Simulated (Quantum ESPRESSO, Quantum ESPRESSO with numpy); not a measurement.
# Band extrema and thermoelectric coefficients of LuSb (invented, zincblende type), part 6 of 6

How do electrons and holes move in LuSb (invented, zincblende type)? Find the band edges, their curvature and the transport coefficients against doping.

Quantum ESPRESSO 7.5; DFT PBEsol, scalar-relativistic, plane waves, PseudoDojo stringent norm-conserving pseudopotentials.

So far. Step 6 (Bands along a path): The path shows a direct gap of 1.45 eV (valence top at X, conduction bottom at X). Step 7 (Effective masses): The refined gap is 1.454 eV, within a few meV of the value on the ground-state mesh. Spin–orbit coupling is left out, and with these heavy atoms it can move the edges and change the masses.

**8. Transport from the interpolated bands**

The bands are interpolated by star functions and summed on a fine mesh. With rigid bands and one relaxation time τ, the Seebeck coefficient is free of τ and the conductivities scale with it.

This step: DFT PBEsol, scalar-relativistic, plane waves, PseudoDojo stringent norm-conserving pseudopotentials (Quantum ESPRESSO with numpy post-processing).

Numbers from this step:

```
hole density-of-states mass at 300 K     : 9.37 m_e, all valleys
electron density-of-states mass at 300 K : 2.44 m_e, all valleys; rough where light
gap used                                 : 1.454 eV
```

Rigid bands, constant relaxation time; rows that the mesh does not resolve are left out; x, y and z agree. Transport, by row, the first 40 of 48 rows:

```
T (K)  doping (cm^-3, + holes)  mu - E_VBM (eV)  S x (uV/K)  sigma/tau x (1/(Ω m s))  kappa_e/tau x (W/(m K s))  S² sigma/tau x (W/(m K² s))  R_H, B along z (cm³/C)  Lorenz number (1e-8 V²/K²)  conductivity mass (m_e)  minority/majority carriers  mean S with tau ~ 1/DOS (uV/K)
  300                 -1.00e21            1.597       -74.4                  2.46e19                    1.70e14                      1.36e11                -0.00546                         2.3                     1.14                    1.10e-27                           -41.4
  300                 -3.00e20            1.511      -138.9                  7.51e18                    4.68e13                      1.45e11                 -0.0194                        2.08                     1.13                    1.00e-25                          -101.6
  300                 -1.00e20            1.464      -220.2                  2.49e18                    1.45e13                      1.21e11                 -0.0594                        1.94                     1.13                    1.80e-24                          -179.6
  300                 -3.00e19            1.427      -319.2                  7.45e17                    4.22e12                      7.59e10                  -0.199                        1.89                     1.13                    2.60e-23                          -276.3
  300                 -1.00e19            1.396      -412.4                  2.48e17                    1.39e12                      4.22e10                    -0.6                        1.87                     1.14                    2.50e-22                          -368.8
  300                 -3.00e18            1.364      -515.7                  7.44e16                    4.16e11                      1.98e10                      -2                        1.86                     1.14                    2.90e-21                          -471.7
  300                 -1.00e18            1.336      -610.2                  2.48e16                    1.38e11                       9.23e9                      -6                        1.86                     1.14                    2.60e-20                          -566.1
  300                 -1.00e17            1.276      -808.6                  2.48e15                    1.38e10                       1.62e9                     -60                        1.86                     1.14                    2.60e-18                          -764.5
  300                  1.00e17           0.2296       963.6                  1.05e15                     4.59e9                       9.76e8                     117                        1.46                     2.68                    2.60e-18                           896.5
  300                  1.00e18           0.1701       765.2                  1.05e16                    4.59e10                       6.15e9                    11.7                        1.46                     2.68                    2.60e-20                             698
  300                  3.00e18           0.1416       670.6                  3.15e16                    1.38e11                      1.42e10                    3.91                        1.46                     2.68                    2.90e-21                           603.4
  300                  1.00e19           0.1104       566.9                  1.05e17                    4.59e11                      3.37e10                    1.17                        1.46                     2.68                    2.60e-22                           499.8
  300                  3.00e19           0.0818       472.6                  3.14e17                    1.37e12                      7.01e10                   0.392                        1.46                     2.69                    2.90e-23                           405.4
  300                  1.00e20             0.05       369.9                  1.04e18                    4.55e12                      1.42e11                   0.119                        1.46                     2.72                    2.50e-24                           302.8
  300                  3.00e20           0.0197       278.2                  3.02e18                    1.34e13                      2.34e11                  0.0405                        1.48                      2.8                    2.60e-25                           211.2
  300                  1.00e21          -0.0174       183.7                  9.20e18                    4.23e13                      3.10e11                  0.0132                        1.53                     3.06                    1.90e-26                           117.4
  600                 -1.00e21            1.579      -135.1                  2.41e19                    2.98e14                      4.40e11                -0.00516                        2.06                     1.17                    1.50e-13                           -90.4
  600                 -3.00e20            1.477      -220.1                  7.36e18                    8.70e13                      3.57e11                 -0.0183                        1.97                     1.15                    3.50e-12                          -169.9
  600                 -1.00e20            1.407      -308.9                  2.46e18                    2.84e13                      2.35e11                 -0.0558                        1.92                     1.14                    4.10e-11                          -257.3
  600                 -3.00e19            1.341      -410.5                  7.39e17                    8.44e12                      1.25e11                  -0.187                         1.9                     1.14                    4.90e-10                          -358.4
  600                 -1.00e19            1.283      -504.6                  2.46e17                    2.81e12                      6.27e10                  -0.562                         1.9                     1.14                     4.50e-9                          -452.3
  600                 -3.00e18             1.22      -608.1                  7.39e16                    8.41e11                      2.73e10                   -1.87                         1.9                     1.14                     5.10e-8                          -555.7
  600                 -1.00e18            1.163      -702.7                  2.46e16                    2.80e11                      1.22e10                   -5.63                         1.9                     1.14                     4.60e-7                          -650.3
  600                 -1.00e17            1.044      -901.1                  2.46e15                    2.82e10                       2.00e9                   -56.3                         1.9                     1.14                     4.60e-5                          -848.7
  600                  1.00e17           0.5274        1057                  6.37e14                     5.87e9                       7.13e8                     195                        1.54                     4.42                     4.60e-5                            1012
  600                  1.00e18           0.4083       859.5                  6.37e15                    5.34e10                       4.71e9                    19.5                         1.4                     4.42                     4.60e-7                           817.4
  600                  3.00e18           0.3515       764.9                  1.91e16                    1.60e11                      1.12e10                    6.52                        1.39                     4.42                     5.10e-8                           722.7
  600                  1.00e19           0.2892       661.1                  6.37e16                    5.33e11                      2.78e10                    1.96                        1.39                     4.42                     4.60e-9                           619.1
  600                  3.00e19           0.2323       566.6                  1.91e17                    1.60e12                      6.12e10                   0.653                         1.4                     4.43                    5.10e-10                           524.6
  600                  1.00e20           0.1697       463.1                  6.33e17                    5.32e12                      1.36e11                   0.197                         1.4                     4.45                    4.50e-11                           421.6
  600                  3.00e20           0.1119       369.3                  1.88e18                    1.59e13                      2.56e11                  0.0664                        1.41                     4.51                    4.90e-12                             329
  600                  1.00e21           0.0461       268.6                  5.99e18                    5.24e13                      4.32e11                  0.0208                        1.46                      4.7                    4.20e-13                           232.5
  900                 -1.00e21             1.55        -176                  2.35e19                    3.86e14                      7.27e11                -0.00482                        1.83                      1.2                     1.10e-8                          -135.8
  900                 -3.00e20            1.425        -270                  7.16e18                    1.16e14                      5.22e11                  -0.017                         1.8                     1.18                     1.80e-7                          -221.7
  900                 -1.00e20             1.33      -361.6                  2.40e18                    3.85e13                      3.14e11                 -0.0518                        1.78                     1.17                     1.80e-6                          -311.2
  900                 -3.00e19            1.233      -464.2                  7.21e17                    1.15e13                      1.55e11                  -0.174                        1.78                     1.17                     2.10e-5                          -413.1
  900                 -1.00e19            1.147      -558.5                  2.40e17                    3.87e12                      7.50e10                  -0.522                        1.79                     1.17                     1.90e-4                          -507.2
  900                 -3.00e18            1.053      -661.1                  7.23e16                    1.27e12                      3.16e10                   -1.73                        1.96                     1.17                      0.0022                          -610.5
  900                 -1.00e18           0.9691      -747.2                  2.46e16                    7.47e11                      1.37e10                   -5.06                        3.38                     1.17                       0.019                          -702.7
  900                 -1.00e17           0.8423      -704.3                  5.28e15                    1.74e12                       2.62e9                   -19.2                        36.6                        -                         0.5                          -814.5
```

Mean of the diagonal. Table of Seebeck coefficient by p-type doping:

```
p-type doping (cm^-3)  300 K (μV/K)  600 K (μV/K)  900 K (μV/K)
               1.0e17           964          1057          -354
               1.0e18           765           860           747
               3.0e18           671           765           797
               1.0e19           567           661           712
               3.0e19           473           567           619
               1.0e20           370           463           515
               3.0e20           278           369           421
               1.0e21           184           269           319
```

The density of states has structure finer than the step of the table below, so its rows give means over 0.2 eV, whole bins alone (the curve runs from -1.5 to 2.94 eV). Peaks (eV: height): -0.12: 17.5.

The density of states by energy, zero at the valence-band maximum; means over each step:

```
energy (eV)  density of states (states/eV/cell)
       -1.4                               0.436
       -1.2                               0.836
       -1.0                                1.56
       -0.8                                1.74
       -0.6                                2.04
       -0.4                                4.14
       -0.2                                8.33
        0.0                                1.99
        0.2                                   0
        0.4                                   0
        0.6                                   0
        0.8                                   0
        1.0                                   0
        1.2                                   0
        1.4                              0.0678
        1.6                               0.828
        1.8                                1.49
        2.0                                1.35
        2.2                                1.28
        2.4                                1.28
        2.6                                1.58
        2.8                                2.28
```

Settings: bands on 18×18×18 points, 1247 star functions (5 a point), sums on 108×108×108; no shift of the gap.

The thermal density-of-states mass of electrons, 2.4 mₑ, agrees with 2.5 mₑ from the curvature and the valley count.

**9. Outcome**

```
gap                                                      : 1.454 eV, direct
valence-band maximum                                     : X
conduction-band minimum                                  : X
electron masses (mₑ)                                     : 1.18, 1.18, 1.28
electron valleys                                         : 3
hole valleys                                             : 3
hole masses along [100], from the top branch down (mₑ)   : 2.13, 2.13
hole masses along [111], from the top branch down (mₑ)   : 4.25, 0.364
Seebeck coefficient at 300 K, n-type 1e19 cm⁻³ (x, y, z) : -412, -412, -412 µV/K
Seebeck coefficient at 300 K, p-type 1e19 cm⁻³ (x, y, z) : 567, 567, 567 µV/K
```

In words: LuSb (invented, zincblende type) has a direct gap of 1.45 eV at this level, from X to X, with conductivity masses of 1.2 mₑ (from the curvature) for electrons and 2.7 mₑ (thermal average) for holes. The conduction valley is nearly isotropic. The valence top is 2-fold degenerate, so holes have several branches whose masses depend on direction. At 1e20 cm⁻³ and 300 K the power factor over τ is larger for holes, by a factor of 1.2; equal relaxation times are assumed, which favours heavy bands. At low doping and high temperature, carriers excited across this gap cut the Seebeck coefficient and raise the Lorenz number. Between 1e17 and 1e18 cm⁻³ the Seebeck coefficient of holes falls by 198 µV/K, the (k/e) ln 10 = 198 µV/K a decade of a non-degenerate gas. At 300 K and 1e18 cm⁻³ the holes give a Lorenz number of 1.46e-8 V²/K², against 1.86e-8 for one parabolic band: bands that are flat along one direction or narrow against kT pull it down (1.49e-8 in two dimensions). Semilocal functionals usually give gaps that are too small, and light masses that are too light along with them. Spin–orbit coupling is left out, which can shift and split bands of the heavier elements. The structure was built on a prototype and is not known to exist; its stability against other structures was not tested.

Wall times in the study that this comes from, which may hold more runs than are used here (Quantum ESPRESSO's pw.x, PBEsol, LuSb, 2 atoms, cutoff 100 Ry), all on 4 MPI ranks of Arm Neoverse V1, shared host:

| run | k-mesh | dense mesh | runs | wall time |
| --- | --- | --- | --- | --- |
| SCF | 4×4×4 | – | 1 | 19 s |
| cell relaxation | 6×6×6 | – | 1 | 6 min |
| SCF | 6×6×6 | – | 1 | 26 s |
| states at fixed density | 18×18×18 | 18×18×18 | 1 | 2 min |
| bands at fixed density | – | – | 2 | 32 to 60 s each |

Each time is that of one step. Some steps read the files of earlier runs, which need not all be listed here.

[Launcher and loader lines and one remark on files are left out of these logs.]

[Logs are printed without paths, hosts, clocks, repeated set-up lines and the standing remarks that a program may print on its own settings, such as how far it seeks lower states.]

[Hosts, paths, dates, database ids (printed as entryN), source tags and the programs' standing remarks are cut or masked in the printed files.]
